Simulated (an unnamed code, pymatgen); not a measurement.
## What cell gives these lines?

A single-phase powder gives the lines below with neutrons of λ = 2.52 Å (absorption by B left out). Its formula is Nb2BC.

Simulated with pymatgen: kinematic powder neutron diffraction, constant wavelength, bound coherent scattering lengths of natural elements, Lorentz factor 1/(sin² θ cos θ), nuclear scattering alone; no thermal factor. Listed are lines of intensity 1 or more between 10° and 90°.

| 2θ (°) | d (Å) | I |
| --- | --- | --- |
| 26.326 | 5.5331 | 5.3 |
| 55.005 | 2.7285 | 2.9 |
| 56.799 | 2.6492 | 6.5 |
| 61.979 | 2.4472 | 34.3 |
| 70.114 | 2.1936 | 100.0 |
| 80.871 | 1.9427 | 42.0 |
| 86.183 | 1.8444 | 1.7 |

**Task.** Index the lines, give the cell and say what the absences tell of the space group.

A cell with hexagonal axes accounts for every line: 1/d² = 4(h² + hk + k²)/(3a²) + l²/c². Least squares over the listed lines gives 4/(3a²) = 0.134320 and 1/c² = 0.008166 Å⁻².

```
2θ (°)  1/d² obs  hkl  1/d² calc
26.326   0.03266  002    0.03266
55.005   0.13432  100    0.13432
56.799   0.14249  101    0.14249
61.979   0.16698  102    0.16698
70.114   0.20781  103    0.20781
80.871   0.26497  104    0.26498
86.183   0.29398  006    0.29397
```

Cell: a = 3.1506 Å, c = 11.0661 Å; volume 95.1 Å³.

In the true structure no condition holds for general hkl: the lattice is primitive. Further conditions: hhl: l=2n (conditions on zones mark glide planes, those on rows screw axes). Absences alone leave P31c, P-31c, P6_3mc, P-62c and P6_3/mmc; intensities must choose among them.

In the model, 2 formula units of Nb2BC fill the cell, 11.9 Å³ a site, density 7.28 g/cm³.

The pattern was computed from this structure, Nb2BC, P6_3/mmc (no. 194):

| site | atom | x | y | z |
| --- | --- | --- | --- | --- |
| 4f | Nb | 2/3 | 1/3 | 0.6117 |
| 2a | C | 0 | 0 | 1/2 |
| 2d | B | 1/3 | 2/3 | 3/4 |

The structure is made up (other elements in a known structure type) and was relaxed with DFT (PBEsol) in that symmetry; it need not be stable.

What the underlying runs cost (Nb2BC), all on 4 threads of Arm Neoverse V1, shared host:

| program | run | level | atoms | k-mesh | cutoff | wall time |
| --- | --- | --- | --- | --- | --- | --- |
| pymatgen | neutron powder pattern | – | – | – | – | 1.8 s |
| unnamed code | cell relaxation | PBEsol | 8 | 10×10×2 | 420 eV | 22 s |

[Logs are printed without paths, hosts, clocks, repeated set-up lines and the standing remarks that a program may print on its own settings, such as how far it seeks lower states.]

[A formula made up here can match a known compound.]
